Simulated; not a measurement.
## What other settings do to the phonons of (AlAs)2(GaP)1 [001] superlattice, started as zinc blende

Aim: a phonon run on (AlAs)2(GaP)1 [001] superlattice, started as zinc blende at the usual settings, then tests of other inputs against it.

Main program and level: unnamed code; DFT PBE, scalar-relativistic, plane waves, PAW.

The structure was built from a prototype and need not be the compound's stable phase.

## 1. The structure

It takes space group Imm2 (No. 44, orthorhombic). The conventional cell has a = 3.999 Å, b = 4.001 Å, c = 16.967 Å, α = 90.00°, β = 90.00°, γ = 90.00°. Nearest to Al lie 2 P at 2.40 Å and 2 As at 2.47 Å. Nearest to Al lie 4 As at 2.47 Å. Nearest to As lie 4 Al at 2.47 Å. Nearest to As lie 2 Al at 2.47 Å and 2 Ga at 2.47 Å. Ga has 2 P at 2.42 Å and 2 As at 2.47 Å nearest. Nearest to P lie 2 Al at 2.40 Å and 2 Ga at 2.42 Å. Farther neighbours are not listed.

## 2. Zone-centre response

The cell comes from relaxations at this level that are not shown. The zone centre is the only wavevector solved here; it holds the modes that light can see, as far as symmetry allows. The response to a homogeneous field gives the Born charges and the dielectric tensor, and its change with displacement the Raman tensors.

Input file input.yaml:

```yaml
crystal:
  lattice:
    - [2.8288918193, 2.8288918193, 0.0]
    - [-2.8280233822, 2.8280233822, 0.0]
    - [2.8284576007, 0.0004342185, 8.4837094922]
  atoms:
    - { symbol: Al, position: [0.0039751517, -0.0039751517, -0.0079503033] }
    - { symbol: Al, position: [0.333494936, 0.666505064, 0.333010128] }
    - { symbol: As, position: [0.4187479385, 0.0812520615, 0.162504123] }
    - { symbol: As, position: [0.7484708738, 0.7515291262, 0.5030582525] }
    - { symbol: Ga, position: [0.6626140482, 0.3373859518, 0.6747719035] }
    - { symbol: P, position: [0.0826970518, 0.4173029482, 0.8346058965] }
kpoints:
  mp_grid: { grid: [8, 8, 8] }
hamiltonian:
  xc: pbe
scf:
  occupations: { method: fixed }
output:
  eigenvalues: true
phonons:
  method: dfpt
  dielectric: true
  rigid_motions: translations
  raman: true
```

Command:

```bash
> dft run input.yaml --threads 8 --pin off --max-ram 14336MiB --backend cpu --events-out ev --progress --plain --runs-dir out
```

Numbers of over 12 decimals in the logs are rounded to 6 here.

Output:

```text
Warning: crystal.symmetry: narrowed to the stabiliser of the run's FFT grids — unitary ops 4 → 1. A phonons.method: dfpt run fills in the rows of the dynamical matrix that it does not solve by its symmetry operations, which is exact only for operations that map its FFT grids onto themselves: filled in by any other, the frequencies could depend on the order in which like atoms are typed, or, by more than the grids' own error, on where the crystal sits among the grids' points. Excluded: 3 operations. The run can therefore solve more perturbations, solve them on more k-points, or both, and cost more. [rest of the remark cut]
Engine: dft, aarch64-unknown-linux-gnu
Pseudopotentials: kind: paw
Pseudopotential: Al, paw, valence charge 3, recommended cutoff 420 eV (normal), Al.paw
Pseudopotential: As, paw, valence charge 15, recommended cutoff 420 eV (normal), As.paw
Pseudopotential: Ga, paw, valence charge 13, recommended cutoff 420 eV (normal), Ga.paw
Pseudopotential: P, paw, valence charge 5, recommended cutoff 420 eV (normal), P.paw
Functional definition: PBE
  parameter kappa = 0.804
  parameter beta = 0.066725
  exchange = pbe_x(kappa = kappa, mu = beta*pi^2/3)
  correlation = pbe_c(beta = beta)
Crystal: 6 atoms, lattice volume = 135.742 Å³
Basis set: ecut = 420 eV, 2625 PW (Γ), exchange–correlation on 54×54×120 points (8 copies of the dense FFT grid, shifted against one another)
Bands: 33, of which v1, the nominal top of the filled ones, is band 27 counted from 1 (26 counted from 0)
Symmetry: 4 space group operations
k-points: 260 of 512 (irreducible under 1 space group operation, time reversal used)
Non-local potential: Al, projectors of the file, l = 0: 2, l = 1: 2, l = 2: 1
Non-local potential: As, projectors of the file, l = 0: 2, l = 1: 2, l = 2: 3, l = 3: 1
Non-local potential: Ga, projectors of the file, l = 0: 2, l = 1: 2, l = 2: 3, l = 3: 1
Non-local potential: P, projectors of the file, l = 0: 2, l = 1: 2, l = 2: 2
PAW form: soft (Blöchl's): semilocal exchange-correlation on the pseudo side does not see the compensation charge
PAW one-centre angular grid: Al, 110 points (default); XC on 64 Gauss nodes
PAW one-centre angular grid: As, 590 points (default); XC on 64 Gauss nodes
PAW one-centre angular grid: Ga, 590 points (default); XC on 64 Gauss nodes
PAW one-centre angular grid: P, 110 points (default); XC on 64 Gauss nodes
Initial density: superposition of atomic densities (neutral atoms: chi_scale 0, normalization atom), corrected by the library's trained network
Initial wavefunctions: pseudopotential atomic-orbital guess
Functional: x = pbe(κ = 0.804, μ = 0.219515), c = pbe(β = 0.066725)
SCF iter   1: F=—  HF=-15328.804868 eV  |F-HF|=—  |Δ(HF+E_count)|=         —  Δρ=1.61e-3  dr2=6.60e-3  ethr=1.77e-3  ⟨swp⟩=5.5  Hψ=32288  notcnv=0  defer=927
preconditioner: auto → Resta (q_TF=auto, 2.340 Å⁻¹)  ε∞=3.8  [insulator: Δε(μ)=1.410 eV  Ē_g=11.195 eV  n_scr=26 (ndim 8)  ℏωp=18.6 eV  f_vac=0.011  ε∞_Penn≈3.8]
SCF iter   2: F=—  HF=-15328.800506 eV  |F-HF|=—  |Δ(HF+E_count)|=   4.36e-3  Δρ=8.55e-4  dr2=1.63e-3  ethr=1.22e-5  ⟨swp⟩=3.0  Hψ=17039  notcnv=0  defer=1040
SCF iter   3: F=—  HF=-15328.800518 eV  |F-HF|=—  |Δ(HF+E_count)|=   1.17e-5  Δρ=4.58e-4  dr2=2.76e-4  ethr=3.02e-6  ⟨swp⟩=2.0  Hψ=13087  notcnv=0  defer=1039
SCF iter   4: F=—  HF=-15328.800375 eV  |F-HF|=—  |Δ(HF+E_count)|=   1.43e-4  Δρ=1.52e-4  dr2=4.94e-5  ethr=5.10e-7  ⟨swp⟩=2.0  Hψ=12779  notcnv=0  defer=1031
SCF iter   5: F=—  HF=-15328.800411 eV  |F-HF|=—  |Δ(HF+E_count)|=   3.64e-5  Δρ=4.66e-5  dr2=4.65e-6  ethr=9.15e-8  ⟨swp⟩=3.0  Hψ=15212  notcnv=0  defer=954
SCF iter   6: F=—  HF=-15328.800415 eV  |F-HF|=—  |Δ(HF+E_count)|=   4.06e-6  Δρ=1.87e-5  dr2=9.77e-7  ethr=8.62e-9  ⟨swp⟩=2.0  Hψ=15213  notcnv=0  defer=946
SCF iter   7: F=—  HF=-15328.800415 eV  |F-HF|=—  |Δ(HF+E_count)|=   1.23e-7  Δρ=6.42e-6  dr2=4.46e-8  ethr=1.81e-9  ⟨swp⟩=2.0  Hψ=15165  notcnv=0  defer=946
SCF iter   8: F=—  HF=-15328.800415 eV  |F-HF|=—  |Δ(HF+E_count)|=   1.29e-7  Δρ=1.21e-6  dr2=2.39e-9  ethr=8.25e-11  ⟨swp⟩=3.0  Hψ=16496  notcnv=0  defer=947
SCF iter   9: F=—  HF=-15328.800415 eV  |F-HF|=—  |Δ(HF+E_count)|=   3.02e-9  Δρ=3.19e-7  dr2=2.39e-10  ethr=4.42e-12  ⟨swp⟩=2.5  Hψ=15363  notcnv=0  defer=945
SCF iter  10: F=-15328.800415 eV  HF=-15328.800415 eV  |F-HF|=1.64e-11  |Δ(HF+E_count)|=  3.33e-10  Δρ=1.39e-7  dr2=4.36e-11  ethr=1.00e-12  ⟨swp⟩=15.7  Hψ=59907  notcnv=0
SCF 1 converged in 10 iterations: F = -15328.800415 eV  dr2 = 4.36e-11
  greatest PAW one-centre occupation: 0.999 electrons in one spin orbital (limit 2), on the As atom at site 3 (counted from 0), in its partial waves of l = 2
NSCF: frozen V_eff on 4 k-points
DFPT response loops at Γ: preconditioner auto → Resta (q_TF=auto, 2.340 Å⁻¹)  ε∞=6.5 (no band partly filled); β = 1.00, the filter's whole step (`scf.mixing.beta` (0.50) is not read by the response loops at its default; to damp them type it under 1.00, their step now; it binds the ground state too); Broyden in place of MSR1
── the response to a field inside a basis, on 10×10×8 k-points: an SCF that follows is theirs, and a resumed run solves both again ──
Bands: 28, of which v1, the nominal top of the filled ones, is band 27 counted from 1 (26 counted from 0)
k-points: 400
Initial density: handed on by an earlier stage of this run
Initial wavefunctions: pseudopotential atomic-orbital guess (no wavefunctions were taken with the density)
Eigensolver: Dense (400 Hₖ)
SCF iter   1: F=—  HF=-15328.755635 eV  |F-HF|=—  |Δ(HF+E_count)|=         —  Δρ=2.04e-4  dr2=2.88e-5  ethr=1.00e-1
preconditioner: auto → Resta (q_TF=auto, 2.340 Å⁻¹)  ε∞=4.5  [insulator: Δε(μ)=1.488 eV  Ē_g=9.932 eV  n_scr=26 (ndim 8)  ℏωp=18.6 eV  f_vac=0.008  ε∞_Penn≈4.5]
SCF iter   2: F=—  HF=-15328.755650 eV  |F-HF|=—  |Δ(HF+E_count)|=   1.49e-5  Δρ=1.27e-4  dr2=1.15e-5  ethr=5.33e-8
SCF iter   3: F=—  HF=-15328.755658 eV  |F-HF|=—  |Δ(HF+E_count)|=   7.95e-6  Δρ=2.17e-5  dr2=6.60e-7  ethr=2.13e-8
SCF iter   4: F=—  HF=-15328.755658 eV  |F-HF|=—  |Δ(HF+E_count)|=   3.79e-7  Δρ=8.20e-6  dr2=1.18e-7  ethr=1.22e-9
SCF iter   5: F=—  HF=-15328.755658 eV  |F-HF|=—  |Δ(HF+E_count)|=   1.48e-7  Δρ=5.09e-6  dr2=3.65e-8  ethr=2.18e-10
SCF iter   6: F=—  HF=-15328.755658 eV  |F-HF|=—  |Δ(HF+E_count)|=   9.15e-9  Δρ=1.04e-6  dr2=2.43e-9  ethr=6.76e-11
SCF iter   7: F=—  HF=-15328.755658 eV  |F-HF|=—  |Δ(HF+E_count)|=   3.58e-9  Δρ=3.70e-7  dr2=2.27e-10  ethr=4.50e-12
SCF iter   8: F=-15328.755658 eV  HF=-15328.755658 eV  |F-HF|=1.82e-12  |Δ(HF+E_count)|=  3.27e-10  Δρ=6.69e-8  dr2=8.87e-12  ethr=1.00e-12
SCF 1 converged in 8 iterations: F = -15328.755658 eV  dr2 = 8.87e-12
DFPT response loops at Γ: preconditioner auto → Resta (q_TF=auto, 2.340 Å⁻¹)  ε∞=6.3 (no band partly filled); β = 1.00, the filter's whole step (`scf.mixing.beta` (0.50) is not read by the response loops at its default; to damp them type it under 1.00, their step now; it binds the ground state too); Broyden in place of MSR1
DFPT response loops at Γ: mixed as the last ones told, above
WARN: field response: ε∞ stands inside a basis, on 10×10×8 points; the force constants stand on the 8×8×8 k-mesh, whose period is 9.53 times the interband length at k = (0.0000, 0.0000, 0.0000), direct gap 1.418 eV, under 14: take them and everything formed from them as unconverged, and compare with a denser kpoints.mp_grid
SCF converged after 10 iterations
Free energy (F): -15328.800415 eV
Harris-Foulkes:  -15328.800415 eV  (|F-HF|=1.64e-11)
Internal energy: -15328.800415 eV  (E = F + TS)
E sigma→0 (E₀):  -15328.800415 eV
Fermi energy:    6.225942 eV
--- Per-component energies (eV) ---
  E_band       = -611.079569
  E_kinetic    = 436.919445
  E_local      = -6952.643695  (includes V_loc(G=0)·N_el)
  E_nonlocal   = -861.211581
  E_hartree    = 3532.112173
  E_xc         = -367.552035
  E_vxc        = -333.991631  (∫ρ·V_xc dr)
  E_paw        = -7164.728269  (= ΣΔE_a)
  E_vpaw       = 35.623531  (= ΣTr[D̂ρ^β])
  E_aug_tail   = -0.000108  (compensation charges beyond the density's cutoff)
  E_ewald      = -3951.696347
  E_smearing   = -0.000000  (= −TS)
  E_closure    = 0.000000  (closes the sum)
  Σ components = -15328.800415   (vs F -15328.800415, Δ=0.00e0)
--- Band table (eV; the first three rows and the last of 260) ---
  k-point 0: bands = [... 23 lower, 4.5776, 6.1736, 6.2136, 6.2259, 7.6438, 8.1305, 8.3360, 9.0942, ... 2 higher]
  k-point 1: bands = [... 23 lower, 4.6620, 5.9068, 6.1455, 6.1597, 7.7995, 8.0773, 8.5103, 8.9134, ... 2 higher]
  k-point 2: bands = [... 23 lower, 4.8569, 5.3623, 5.9619, 5.9823, 7.8292, 8.1671, 8.8127, 8.9570, ... 2 higher]
  k-point 259: bands = [... 23 lower, 3.4293, 3.4743, 3.9739, 3.9823, 7.7469, 8.2680, 9.3534, 9.6019, ... 2 higher]
--- Phonons (Γ-DFPT): 18 representative perturbations + reference, on 260 of 512 k-points (Σ response iterations 64) ---
  ASR residual: 1.353e-4 → 0.000e0 eV/Å²; symmetrization residual: 3.139e-6 eV/Å²
  The last average, over the group as it would stand without the narrowing to the FFT grids, took up to 1.792e-5 eV/Å² of the zone centre's force constants
  ASR residual per site (eV/Å²): 1.35e-4 7.44e-5 1.66e-5 2.45e-5 5.27e-5 2.13e-5
  Γ frequencies (cm⁻¹): 0.00 0.00 0.00 83.13 91.01 94.16 116.90 170.72 212.52 241.70 298.41 308.53 332.89 333.31 351.62 366.71 403.16 406.44
  ε∞ (high-frequency dielectric tensor):
       10.092312    -0.077832    -0.000000
       -0.077832    10.092312    -0.000000
       -0.000000    -0.000000    10.050847
  ε⁰ (static dielectric tensor: ions relaxed, cell fixed):
       12.281485    -0.064341    -0.000000
       -0.064341    12.281485    -0.000000
       -0.000000    -0.000000    12.258486
  ε⁰ − ε∞ (ionic part):
        2.189173     0.013491    -0.000000
        0.013491     2.189173    -0.000000
       -0.000000    -0.000000     2.207639
  softest optical mode at Γ: 83.13 cm⁻¹; the repairs (sum rule, projections) moved no ω² at Γ by more than (2.43 cm⁻¹)²
  Born effective charges Z* (e; rows j = field, columns β = displacement):
    site 0:
         2.17154   -0.02565   -0.00000
        -0.02565    2.17154   -0.00000
        -0.00000   -0.00000    2.29064
    site 1:
         2.02747    0.04385   -0.00000
         0.04385    2.02747   -0.00000
        -0.00000   -0.00000    2.19296
    site 2:
        -2.11337   -0.01845    0.00000
        -0.01845   -2.11337    0.00000
         0.00000    0.00000   -2.31668
    site 3:
        -2.02429    0.04066    0.00000
         0.04066   -2.02429    0.00000
         0.00000    0.00000   -2.07351
    site 4:
         2.34314   -0.02273    0.00000
        -0.02273    2.34314    0.00000
         0.00000    0.00000    2.15361
    site 5:
        -2.40449   -0.01768   -0.00000
        -0.01768   -2.40449   -0.00000
        -0.00000   -0.00000   -2.24702
  Z* charge neutrality: 9.382e-3 e pre-enforcement
  solved inside a basis spanned on kpoints, on 10×10×8 k-points transformed towards the longest dipole: ε∞ is read to err by 5.0e-2, Z* by 2.2e-2 e (field_mesh: kpoints solves on kpoints); Z* is corrected for what the basis lacks
  Raman tensors (in the event stream and the table raman_tensors.tsv): an entry may err by 4.9e-1 Å², one of the second-order susceptibility by 4.1e0 pm/V (basis, points and sum rule); their sum over the sites missed zero by 9.017e-4 Å² ahead of its enforcement
  optical modes at Γ without the LO–TO term, one row a degenerate level:
      ω (cm⁻¹)  modes    IR ((D/Å)²/amu)  static Raman (Å⁴/amu)  depolarisation
         83.13      1             0.0398                 0.1759           0.750
         91.01      1             0.0000                 7.1940           0.750
         94.16      1             0.0459                 0.0017           0.750
        116.90      1             0.0001                13.3526           0.750
        170.72      1             0.1834                23.6724           0.086
        212.52      1             0.5591               116.8745           0.181
        241.70      1             2.0018               109.3875           0.750
        298.41      1             1.5366                55.6936           0.389
        308.53      1             1.1313                40.1512           0.750
        332.89      1             0.2656                63.6991           0.750
        333.31      1             3.8634               185.7220           0.750
        351.62      1            14.9257               353.9131           0.750
        366.71      1            11.7479               200.1037           0.637
        403.16      1            10.3471                41.3369           0.750
        406.44      1             2.8436               249.1796           0.042
  optical modes at Γ + LO–TO along q̂ = [1.0000, 0.0000, 0.0000]:
      ω (cm⁻¹)  modes    IR ((D/Å)²/amu)  static Raman (Å⁴/amu)  depolarisation
         83.28      1             0.0335                 0.0965           0.750
         91.01      1             0.0000                 7.1773           0.750
         94.32      1             0.0380                 0.0807           0.750
        116.90      1             0.0001                13.3078           0.750
        170.72      1             0.1834                23.6724           0.086
        212.52      1             0.5591               116.8745           0.181
        244.09      1             1.6581               131.3652           0.750
        298.41      1             1.5366                55.6936           0.389
        309.36      1             0.6559                35.3192           0.750
        332.91      1             0.4093                67.7504           0.750
        335.54      1             3.6618               201.9972           0.750
        366.31      1            13.7847               604.9800           0.750
        366.71      1            11.7479               200.1037           0.637
        406.44      1             2.8436               249.1796           0.042
        417.31      1            12.3794               383.3694           0.750
  optical modes at Γ + LO–TO along q̂ = [0.0000, 1.0000, 0.0000]:
      ω (cm⁻¹)  modes    IR ((D/Å)²/amu)  static Raman (Å⁴/amu)  depolarisation
         83.28      1             0.0335                 0.0965           0.750
         91.01      1             0.0000                 7.1773           0.750
         94.32      1             0.0380                 0.0807           0.750
        116.90      1             0.0001                13.3078           0.750
        170.72      1             0.1834                23.6724           0.086
        212.52      1             0.5591               116.8745           0.181
        244.09      1             1.6581               131.3652           0.750
        298.41      1             1.5366                55.6936           0.389
        309.36      1             0.6559                35.3192           0.750
        332.91      1             0.4093                67.7504           0.750
        335.54      1             3.6618               201.9972           0.750
        366.31      1            13.7847               604.9800           0.750
        366.71      1            11.7479               200.1037           0.637
        406.44      1             2.8436               249.1796           0.042
        417.31      1            12.3794               383.3694           0.750
  optical modes at Γ + LO–TO along q̂ = [0.0000, 0.0000, 1.0000]:
      ω (cm⁻¹)  modes    IR ((D/Å)²/amu)  static Raman (Å⁴/amu)  depolarisation
         83.13      1             0.0398                 0.1759           0.750
         91.01      1             0.0000                 7.1940           0.750
         94.16      1             0.0459                 0.0017           0.750
        116.90      1             0.0001                13.3526           0.750
        171.37      1             0.1079                24.9586           0.139
        214.11      1             0.3388               137.3213           0.226
        241.70      1             2.0018               109.3875           0.750
        301.17      1             0.7166                81.5207           0.391
        308.53      1             1.1313                40.1512           0.750
        332.89      1             0.2656                63.6991           0.750
        333.31      1             3.8634               185.7220           0.750
        351.62      1            14.9257               353.9131           0.750
        386.52      1             6.3295               377.1555           0.728
        403.16      1            10.3471                41.3369           0.750
        417.25      1             9.3778               630.7961           0.361
```

Wall time 35 min (8 threads of Arm Neoverse V1, shared host); peak memory 7 GiB.

Numbers from this step:

```
gap on the k-mesh                                       : 1.418 eV
volume per atom                                         : 22.62 Å³
sum-rule residual before enforcement                    : 1.35e-4 eV/Å²
miss of the charge sum rule                             : 0.009382 e
estimated error of the dielectric tensor                : 0.05019
estimated error of the Born charges                     : 0.02152 e
point group                                             : mm2
highest optical mode at the zone centre (no LO-TO term) : 406.4 cm⁻¹
lowest optical zone-centre mode                         : 83.13 cm⁻¹
mean high-frequency dielectric constant                 : 10.08
largest Born charge (third of the trace)                : -2.352 e
mean static dielectric constant                         : 12.27
top of the zone-centre spectrum with the field          : 417.3 cm⁻¹
```

[end of part 1 of 2]

[Logs are printed without paths, hosts, clocks, repeated set-up lines and the standing remarks that a program may print on its own settings, such as how far it seeks lower states.]

[Hosts, paths, dates, database ids (printed as entryN), source tags and the programs' standing remarks are cut or masked in the printed files.]
